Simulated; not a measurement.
# The stack of 1T-HfS2 under 1T-ZrS2, shifted by a third of the diagonal under a gate, part 2 of 3

How does the stack of 1T-HfS2 under 1T-ZrS2, shifted by a third of the diagonal take up charge from its gate?

Plane-wave DFT, LDA, built-in PAW.

So far. Step 2 (Relaxing the slab): The lattice constant a goes from 3.660 to 3.585 Å.

## (3) Gated layer, added electrons 0

The slab is cut off from its images along the normal. A charged sheet stands for each gate, the layer takes the opposite charge, and a barrier ahead of the sheet keeps electrons from leaking to it. The uncharged case sets the zero; a dense mesh is needed because few carriers fill a small part of the zone.

The cell differs from the one that the last finished run ended in (c 42.526 → 48.135 Å).

File input.yaml:

```yaml
crystal:
  lattice:
    - [3.5845390416, 0.0, 0.0]
    - [-1.7922695208, 3.1043018709, 0.0]
    - [0.0, 0.0, 48.135280127]
  atoms:
    - { symbol: S, position: [0.6666666667, 0.3333333333, 0.4092632254] }
    - { symbol: Hf, position: [0.0, 0.0, 0.4389263322] }
    - { symbol: S, position: [0.3333333333, 0.6666666667, 0.468657063] }
    - { symbol: S, position: [0.0, 0.0, 0.5303930141] }
    - { symbol: Zr, position: [0.3333333333, 0.6666666667, 0.5606056313] }
    - { symbol: S, position: [0.6666666667, 0.3333333333, 0.5907367746] }
  periodic: [true, true, false]
  symmetry: { detect: true }
kpoints:
  mp_grid: { grid: [36, 36, 1] }
  band_path:
    path: [[0, 0, 0], [0.5, 0, 0], [0.33333333, 0.33333333, 0], [0, 0, 0]]
    npoints: 16
hamiltonian:
  xc: lda
scf:
  occupations: { method: fermi_dirac, width: 0.05 }
  convergence: { dr2_threshold: 1.0e-10 }
output:
  forces: true
  eigenvalues: true
  dos: { projected: true, e_range: [-3, 3], de: 0.01 }
  write_potential: true
  write_density: true
  volumetric_format: npy
  elf: true
external_charges:
  - { charge: 0, barrier: 10, axis: 3, height: 31.935, sigma: 0.25 }
```

The run is started by

```bash
dft run input.yaml --threads 4 --pin off --max-ram 6144MiB --backend cpu --events-out ev --progress --plain --runs-dir out
```

Numbers of over 12 decimals in the logs are rounded to 6 here.

Log:

```text
[...]
Crystal: 6 atoms, lattice volume = 535.625 Å³
Basis set: ecut = 420 eV, 10271 PW (Γ)
Bands: 38, of which v1, the nominal top of the filled ones, is band 31 counted from 1 (30 counted from 0)
Symmetry: 6 space group operations
[...]
k-points: 127 of 1296 (time reversal used)
[...]
SCF iter   1: F=—  HF=-23041.791137 eV  |F-HF|=—  |Δ(HF+E_count)|=         —  Δρ=3.41e-3  dr2=1.04e-1  ethr=1.77e-3  ⟨swp⟩=14.6  Hψ=35348  notcnv=0  defer=35
[...]
SCF iter  15: F=-23041.772931 eV  HF=-23041.772931 eV  |F-HF|=1.82e-10  |Δ(HF+E_count)|=  8.73e-11  Δρ=5.82e-8  dr2=3.83e-11  ethr=1.00e-12  ⟨swp⟩=22.5  Hψ=46817  notcnv=0
SCF 1 converged in 15 iterations: F = -23041.772931 eV  dr2 = 3.83e-11
[...]
NSCF: frozen V_eff on 49 k-points
[...]
SCF converged after 15 iterations
Free energy (F): -23041.772931 eV
[...]
Internal energy: -23041.772917 eV  (E = F + TS)
E sigma→0 (E₀):  -23041.772924 eV
Entropy (-TS):   -0.000013 eV (-0.002 meV/atom)
Fermi energy:    -6.044685 eV
[...]
--- Forces (eV/Å), atoms and charges each counted from 1 ---
  atom   1  S      0.00000000     0.00000000    -0.00175439
  atom   2  Hf     0.00000000    -0.00000000     0.00094441
  atom   3  S      0.00000000    -0.00000000     0.00069641
  atom   4  S      0.00000000     0.00000000    -0.00142839
  atom   5  Zr    -0.00000000     0.00000000    -0.00042118
  atom   6  S      0.00000000    -0.00000000    -0.00199429
  external charge   1     0.00000000     0.00000000     0.00364363
  max |Σ_I F_I| component, the external charges' with the atoms': 3.14e-4 eV/Å
--- Band table (eV; the first three rows and the last of 127) ---
  k-point 0: bands = [... 27 lower, -6.4838, -6.4838, -6.4020, -6.4020, -4.8727, -4.8727, -4.5615, -4.5615, ... 3 higher]
  k-point 1: bands = [... 27 lower, -6.5536, -6.5151, -6.4724, -6.4320, -4.8551, -4.8361, -4.5472, -4.5253, ... 3 higher]
  k-point 2: bands = [... 27 lower, -6.7234, -6.6638, -6.6003, -6.5143, -4.8198, -4.7352, -4.5228, -4.4243, ... 3 higher]
  k-point 126: bands = [... 27 lower, -8.4340, -8.4093, -8.0590, -7.9382, -4.0398, -3.8199, -3.3323, -3.2839, ... 3 higher]
```

Run time: 2.4 min. Hardware: 4 threads of Arm Neoverse V2, shared host; peak memory 2 GiB.

This step gave:

| Item | Value |
| --- | --- |
| gap along the path | 0.7654 eV |
| smallest direct gap along the path | 1.529 eV |
| gap, the smaller of path and mesh | 0.7654 eV |
| potential beyond the upper barrier and gate, less the barrier, from the Fermi level | 6.047 eV |

Running mean over a fixed 2.5 Å (it still follows the layers) of the planar mean; beyond a gate it holds the 10 eV model barrier. The electron's electrostatic potential energy less the Fermi level by z:

| z (Å) | electron's electrostatic potential energy less the Fermi level (eV) |
| --- | --- |
| 4 | 6.04 |
| 5 | 6.04 |
| 6 | 6.04 |
| 7 | 6.04 |
| 8 | 6.04 |
| 9 | 6.04 |
| 10 | 6.04 |
| 11 | 6.04 |
| 12 | 6.04 |
| 13 | 6.04 |
| 14 | 6.04 |
| 15 | 6.04 |
| 16 | 6.04 |
| 17 | 5.99 |
| 18 | 4.78 |
| 19 | 0.243 |
| 20 | -5.44 |
| 21 | -7.96 |
| 22 | -6.73 |
| 23 | -1.12 |
| 24 | 1.95 |
| 25 | -0.588 |
| 26 | -7.14 |
| 27 | -8.98 |
| 28 | -6.93 |
| 29 | -0.332 |
| 30 | 4.31 |
| 31 | 7.31 |
| 32 | 11.3 |
| 33 | 15.1 |
| 34 | 16.0 |
| 35 | 16.0 |
| 36 | 16.0 |
| 37 | 16.0 |
| 38 | 16.0 |
| 39 | 16.0 |
| 40 | 16.0 |
| 41 | 16.0 |
| 42 | 16.0 |
| 43 | 16.0 |
| 44 | 16.0 |

The density of states has structure finer than the step of the table below, so its rows give means over 0.2 eV, whole bins alone (the curve runs from -3 to 2.4 eV). Peaks (eV: height): -2.94: 16.1, -2.88: 22.9, -2.56: 11.8, -2.23: 10.1, -1.57: 11.9, -0.64: 6.87, 1.53: 5.15.

The density of states by energy, zero at the Fermi level of the run, which the smearing sets inside the gap; means over each step:

| energy (eV) | density of states (states/eV a cell) |
| --- | --- |
| -2.8 | 8.19 |
| -2.6 | 7.81 |
| -2.4 | 3.96 |
| -2.2 | 4.74 |
| -2.0 | 4.11 |
| -1.8 | 5.16 |
| -1.6 | 7.66 |
| -1.4 | 5.73 |
| -1.2 | 3.97 |
| -1.0 | 4.16 |
| -0.8 | 1.87 |
| -0.6 | 1.81 |
| -0.4 | 0.259 |
| -0.2 | 0 |
| 0.0 | 0 |
| 0.2 | 0 |
| 0.4 | 0.394 |
| 0.6 | 1.08 |
| 0.8 | 1.96 |
| 1.0 | 2.55 |
| 1.2 | 3.49 |
| 1.4 | 3.73 |
| 1.6 | 3.93 |
| 1.8 | 3.20 |
| 2.0 | 2.70 |
| 2.2 | 3.03 |

Projected DOS per atom over height of the atomic layer and energy from the Fermi level. Layers: S Hf S S Zr S from below.

Ten even steps from '_' (0.00 states/eV) to '@' (2.31 states/eV), each cell a mean:
```
__--__..++..
__==____==__
__++____==__
__**____**__
__==__..##__
__--____==__
__::____--__
________::__
____________
____________
____________
____________
::__::::__::
::__----__::
--__====__==
==..++**..**
**..****..**
==..====..--
--..====..--
--..::--::==
**--====--**
%%****####@@
```
Columns: height of the atomic layer (Å) from 19.7 to 28.4 (not evenly spaced); rows upwards: energy from the Fermi level (eV) from -2.98 to 2.37.

The electronic bands at the labelled points (eV, zero at the Fermi level of the run, which the smearing sets inside the gap):

| point | band 28 | band 29 | band 30 | band 31 | band 32 | band 33 | band 34 | band 35 |
| --- | --- | --- | --- | --- | --- | --- | --- | --- |
| Γ | -0.44 | -0.44 | -0.36 | -0.36 | 1.17 | 1.17 | 1.48 | 1.48 |
| halfway | -1.40 | -1.29 | -1.05 | -0.88 | 0.86 | 1.15 | 2.45 | 2.77 |
| M | -1.82 | -1.62 | -1.52 | -1.32 | 0.41 | 0.75 | 3.11 | 3.49 |
| halfway | -2.30 | -2.27 | -1.99 | -1.60 | 1.23 | 1.61 | 2.98 | 3.10 |
| K | -2.39 | -2.36 | -2.01 | -1.89 | 2.00 | 2.22 | 2.71 | 2.76 |
| halfway | -2.17 | -2.01 | -1.00 | -0.97 | 1.56 | 1.77 | 1.91 | 2.23 |
| Γ | -0.44 | -0.44 | -0.36 | -0.36 | 1.17 | 1.17 | 1.48 | 1.48 |

Electrostatic potential energy in the ca plane at fractional y = 0.000, with atoms of Hf and S within 0.2 Å of it. With pseudopotentials it is smooth inside the atoms' cores, unlike the true potential.

Ten even steps from '0' (-44 eV) to '9' (10 eV), each cell a mean:
```
88776510001577787730003677777788888888999999
88777631014677787763235677777778888888999999
87777665556677788777666666677778888888999999
87776677677667778877776555666777888888999999
87766677777667778877776545666677888888999999
87777666666677778877776655667777888888999999
88777653335677788775556666777778888888999999
88777520003677787741004677777788888888999999
88776400001577787620102677777888888888999999
```
Columns run along c (16.0 Å, from fractional 0.38 to 0.71 of the cell; values clipped at the 3rd and 97th percentile), rows up along a (3.6 Å). Atoms in or near the plane, at fractional coordinates: Hf at (0.44, 0.00), S at (0.53, 0.00).

ELF in the ca plane at fractional y = 0.000, with atoms of Hf and S within 0.2 Å of it. It is the smooth field of the valence electrons, not physical close to the nuclei.

Values, 5 rows by 16 columns, each cell a mean:
```
0.00 0.00 0.00 0.00 0.00 0.01 0.09 0.17 0.67 0.49 0.16 0.14 0.81 0.62 0.51 0.14
0.00 0.00 0.00 0.00 0.00 0.07 0.45 0.63 0.25 0.34 0.64 0.17 0.45 0.60 0.18 0.37
0.00 0.00 0.00 0.00 0.00 0.13 0.62 0.77 0.37 0.52 0.77 0.28 0.10 0.19 0.15 0.46
0.00 0.00 0.00 0.00 0.00 0.04 0.33 0.49 0.30 0.31 0.51 0.13 0.61 0.74 0.25 0.31
0.00 0.00 0.00 0.00 0.00 0.00 0.05 0.12 0.74 0.56 0.09 0.17 0.81 0.45 0.57 0.10
```
Columns run along c (16.0 Å, from fractional 0.26 to 0.59 of the cell), rows up along a (3.6 Å). Atoms in or near the plane, at fractional coordinates: Hf at (0.44, 0.00), S at (0.53, 0.00).

Valence density in the ca plane at fractional y = 0.000, with atoms of Hf and S within 0.2 Å of it. It is the smooth field of the valence electrons, not physical close to the nuclei.

Values in e/Å³, 5 rows by 16 columns, each cell a mean:
```
 0  0  0  0  0  0  0  0  9  5  0  0  1  1  0  0
 0  0  0  0  0  0  0  0  0  0  0  0  0  0  0  0
 0  0  0  0  0  0  0  0  0  0  0  0  0  0  0  0
 0  0  0  0  0  0  0  0  1  1  0  0  0  1  0  0
 0  0  0  0  0  0  0  0 14  7  0  0  1  1  0  0
```
Columns run along c (16.0 Å, from fractional 0.26 to 0.59 of the cell), rows up along a (3.6 Å). Atoms in or near the plane, at fractional coordinates: Hf at (0.44, 0.00), S at (0.53, 0.00).

The gap, the smaller of path and mesh, is 0.765 eV.

## (4) Gated layer, added electrons -1×10¹³ per cm²

input.yaml, the sections that differ from step 3:

```yaml
total_charge: 0.011127
kpoints:
  mp_grid: { grid: [36, 36, 1] }
output:
  forces: true
  eigenvalues: true
  write_potential: true
  write_density: true
  volumetric_format: npy
external_charges:
  - { charge: 0, barrier: 10, axis: 3, height: 31.935, sigma: 0.25 }
  - { charge: -0.011127, axis: 3, height: 33.435, sigma: 0.5 }
# crystal, hamiltonian, scf: as in step 3
```

Log:

```text
[...]
Crystal: 6 atoms, lattice volume = 535.625 Å³
Basis set: ecut = 420 eV, 10271 PW (Γ)
Bands: 38, of which v1, the nominal top of the filled ones, is band 31 counted from 1 (30 counted from 0)
Symmetry: 6 space group operations
[...]
k-points: 127 of 1296 (time reversal used)
[...]
SCF iter   1: F=—  HF=-23043.378064 eV  |F-HF|=—  |Δ(HF+E_count)|=         —  Δρ=2.47e-2  dr2=4.96e0  ethr=3.10e-3  ⟨swp⟩=16.5  Hψ=37653  notcnv=0  defer=28
[...]
SCF iter  16: F=-23041.698423 eV  HF=-23041.698423 eV  |F-HF|=1.16e-10  |Δ(HF+E_count)|=  4.37e-11  Δρ=6.22e-8  dr2=4.75e-11  ethr=1.00e-12  ⟨swp⟩=26.1  Hψ=44818  notcnv=0
SCF 1 converged in 16 iterations: F = -23041.698423 eV  dr2 = 4.75e-11
[...]
SCF converged after 16 iterations
Free energy (F): -23041.698423 eV
[...]
Internal energy: -23041.696729 eV  (E = F + TS)
E sigma→0 (E₀):  -23041.697576 eV
Entropy (-TS):   -0.001695 eV (-0.282 meV/atom)
Fermi energy:    -6.756227 eV
[...]
--- Forces (eV/Å), atoms and charges each counted from 1 ---
  atom   1  S      0.00000000     0.00000000    -0.00748328
  atom   2  Hf     0.00000000    -0.00000000     0.01071942
  atom   3  S      0.00000000    -0.00000000    -0.00306926
  atom   4  S      0.00000000     0.00000000    -0.02570556
  atom   5  Zr     0.00000000     0.00000000     0.04525433
  atom   6  S      0.00000000    -0.00000000    -0.02227387
  external charge   1     0.00000000     0.00000000     0.00325777
  external charge   2     0.00000000     0.00000000    -0.00100681
  max |Σ_I F_I| component, the external charges' with the atoms': 3.07e-4 eV/Å
--- Band table (eV; the first three rows and the last of 127) ---
  k-point 0: bands = [... 27 lower, -6.8617, -6.8617, -6.7612, -6.7612, -5.2117, -5.2117, -4.9579, -4.9579, ... 3 higher]
  k-point 1: bands = [... 27 lower, -6.9325, -6.8925, -6.8305, -6.7917, -5.1941, -5.1751, -4.9434, -4.9216, ... 3 higher]
  k-point 2: bands = [... 27 lower, -7.1031, -7.0176, -6.9767, -6.8749, -5.1588, -5.0744, -4.9188, -4.8205, ... 3 higher]
  k-point 126: bands = [... 27 lower, -8.8163, -8.7455, -8.4345, -8.2938, -4.3785, -4.2132, -3.6715, -3.6245, ... 3 higher]
```

Elapsed: 2.2 min, on 4 threads; peak memory 2 GiB.

Numbers from this step:

```yaml
energy_at_zero_smearing: -23041.6976 eV
potential_beyond_the_upper_barrier_and_gate_less_the_barrier_from_the_fermi_level: 7.156 eV
```

Against the uncharged case this takes -1.11 V.

## (5) Gated layer, added electrons -2×10¹³ per cm²

input.yaml: that of step 4 with these lines changed.

```diff
@@ -14,3 +14,3 @@
   symmetry: { detect: true }
-total_charge: 0.011127
+total_charge: 0.022255
 kpoints:
@@ -30,2 +30,2 @@
   - { charge: 0, barrier: 10, axis: 3, height: 31.935, sigma: 0.25 }
-  - { charge: -0.011127, axis: 3, height: 33.435, sigma: 0.5 }
+  - { charge: -0.022255, axis: 3, height: 33.435, sigma: 0.5 }
```

Log:

```text
[...]
Crystal: 6 atoms, lattice volume = 535.625 Å³
Basis set: ecut = 420 eV, 10271 PW (Γ)
Bands: 38, of which v1, the nominal top of the filled ones, is band 31 counted from 1 (30 counted from 0)
Symmetry: 6 space group operations
[...]
k-points: 127 of 1296 (time reversal used)
[...]
--- Band table (eV; the first three rows and the last of 127) ---
  k-point 0: bands = [... 27 lower, -7.2428, -7.2428, -7.1197, -7.1197, -5.5634, -5.5634, -5.3439, -5.3439, ... 3 higher]
  k-point 1: bands = [... 27 lower, -7.3136, -7.2733, -7.1886, -7.1504, -5.5458, -5.5268, -5.3295, -5.3076, ... 3 higher]
  k-point 2: bands = [... 27 lower, -7.4817, -7.3740, -7.3571, -7.2340, -5.5105, -5.4262, -5.3047, -5.2065, ... 3 higher]
  k-point 126: bands = [... 27 lower, -9.2025, -9.0802, -8.8082, -8.6545, -4.7297, -4.5977, -4.0225, -3.9762, ... 3 higher]
[key lines of the parts left out:]
SCF converged after 15 iterations
Free energy (F): -23041.615181 eV
Fermi energy:    -7.166879 eV
```

It took 2.1 min on 4 threads; peak memory 2 GiB; 8.2 min of CPU time.

Against the uncharged case this takes -1.91 V.

## (6) Gated layer, added electrons -4×10¹³ per cm²

input.yaml: that of step 5 with these lines changed.

```diff
@@ -14,3 +14,3 @@
   symmetry: { detect: true }
-total_charge: 0.022255
+total_charge: 0.04451
 kpoints:
@@ -30,2 +30,2 @@
   - { charge: 0, barrier: 10, axis: 3, height: 31.935, sigma: 0.25 }
-  - { charge: -0.022255, axis: 3, height: 33.435, sigma: 0.5 }
+  - { charge: -0.04451, axis: 3, height: 33.435, sigma: 0.5 }
```

Log:

```text
[...]
Crystal: 6 atoms, lattice volume = 535.625 Å³
Basis set: ecut = 420 eV, 10271 PW (Γ)
Bands: 38, of which v1, the nominal top of the filled ones, is band 31 counted from 1 (30 counted from 0)
Symmetry: 6 space group operations
[...]
k-points: 127 of 1296 (time reversal used)
[...]
--- Band table (eV; the first three rows and the last of 127) ---
  k-point 0: bands = [... 27 lower, -8.0065, -8.0065, -7.8404, -7.8404, -6.2765, -6.2765, -6.1118, -6.1118, ... 3 higher]
  k-point 1: bands = [... 27 lower, -8.0772, -8.0368, -7.9089, -7.8712, -6.2589, -6.2400, -6.0972, -6.0754, ... 3 higher]
  k-point 2: bands = [... 27 lower, -8.2357, -8.1201, -8.0925, -7.9551, -6.2239, -6.1397, -6.0721, -5.9741, ... 3 higher]
  k-point 126: bands = [... 27 lower, -9.9716, -9.7593, -9.5565, -9.3804, -5.4418, -5.3635, -4.7346, -4.6887, ... 3 higher]
[key lines of the parts left out:]
SCF converged after 14 iterations
Free energy (F): -23041.424192 eV
Fermi energy:    -7.955228 eV
```

Wall time 2.2 min (4 threads); peak memory 2 GiB.

Against the uncharged case this takes -3.47 V.

## (7) Gated layer, added electrons -7×10¹³ per cm²

input.yaml: that of step 6 with these lines changed.

```diff
@@ -14,3 +14,3 @@
   symmetry: { detect: true }
-total_charge: 0.04451
+total_charge: 0.077892
 kpoints:
@@ -30,2 +30,2 @@
   - { charge: 0, barrier: 10, axis: 3, height: 31.935, sigma: 0.25 }
-  - { charge: -0.04451, axis: 3, height: 33.435, sigma: 0.5 }
+  - { charge: -0.077892, axis: 3, height: 33.435, sigma: 0.5 }
```

Log:

```text
[...]
Crystal: 6 atoms, lattice volume = 535.625 Å³
Basis set: ecut = 420 eV, 10271 PW (Γ)
Bands: 38, of which v1, the nominal top of the filled ones, is band 31 counted from 1 (30 counted from 0)
Symmetry: 6 space group operations
[...]
k-points: 127 of 1296 (time reversal used)
[...]
--- Band table (eV; the first three rows and the last of 127) ---
  k-point 0: bands = [... 27 lower, -9.1557, -9.1557, -8.9283, -8.9283, -7.3575, -7.3575, -7.2632, -7.2632, ... 3 higher]
  k-point 1: bands = [... 27 lower, -9.2256, -9.1859, -8.9964, -8.9592, -7.3402, -7.3214, -7.2484, -7.2265, ... 3 higher]
  k-point 2: bands = [... 27 lower, -9.3595, -9.2689, -9.1784, -9.0431, -7.3059, -7.2223, -7.2218, -7.1247, ... 3 higher]
  k-point 126: bands = [... 27 lower, -11.1255, -10.7912, -10.6828, -10.4744, -6.5216, -6.5129, -5.8171, -5.7685, ... 3 higher]
[key lines of the parts left out:]
SCF converged after 15 iterations
Free energy (F): -23041.077433 eV
Fermi energy:    -9.108134 eV
```

It took 2.2 min on 4 threads; peak memory 2 GiB.

Against the uncharged case this takes -5.77 V.

## (8) Gated layer, added electrons -11×10¹³ per cm²

input.yaml: that of step 7 with these lines changed.

```diff
@@ -14,3 +14,3 @@
   symmetry: { detect: true }
-total_charge: 0.077892
+total_charge: 0.122402
 kpoints:
@@ -30,2 +30,2 @@
   - { charge: 0, barrier: 10, axis: 3, height: 31.935, sigma: 0.25 }
-  - { charge: -0.077892, axis: 3, height: 33.435, sigma: 0.5 }
+  - { charge: -0.122402, axis: 3, height: 33.435, sigma: 0.5 }
```

Log:

```text
[...]
Crystal: 6 atoms, lattice volume = 535.625 Å³
Basis set: ecut = 420 eV, 10271 PW (Γ)
Bands: 38, of which v1, the nominal top of the filled ones, is band 31 counted from 1 (30 counted from 0)
Symmetry: 6 space group operations
[...]
k-points: 127 of 1296 (time reversal used)
[...]
k-point 0: bands = [... 27 lower, -10.6923, -10.6923, -10.3933, -10.3933, -8.8184, -8.8184, -8.7980, -8.7980, ... 3 higher]
  k-point 1: bands = [... 27 lower, -10.7605, -10.7224, -10.4609, -10.4242, -8.8036, -8.7845, -8.7807, -8.7593, ... 3 higher]
  k-point 2: bands = [... 27 lower, -10.8484, -10.8052, -10.6412, -10.5079, -8.7778, -8.7459, -8.6883, -8.6543, ... 3 higher]
  k-point 126: bands = [... 27 lower, -12.6661, -12.1932, -12.1886, -11.9420, -8.0490, -7.9786, -7.2853, -7.2255, ... 3 higher]
[key lines of the parts left out:]
SCF converged after 14 iterations
Free energy (F): -23040.503667 eV
Fermi energy:    -10.622168 eV
```

Run time: 2 min. Hardware: 4 threads; peak memory 2 GiB; 7.8 min of CPU time.

Against the uncharged case this takes -8.83 V.

(Continued in part 3 of 3.)

[Logs are printed without paths, hosts, clocks, repeated set-up lines and the standing remarks that a program may print on its own settings, such as how far it seeks lower states.]

[Hosts, paths, dates, database ids (printed as entryN), source tags and the programs' standing remarks are cut or masked in the printed files.]

[Maps of the electrostatic potential energy from the program leave out the sawtooth potential of an applied field or a dipole correction, so their vacuum need not be flat; planar profiles and work functions include it.]
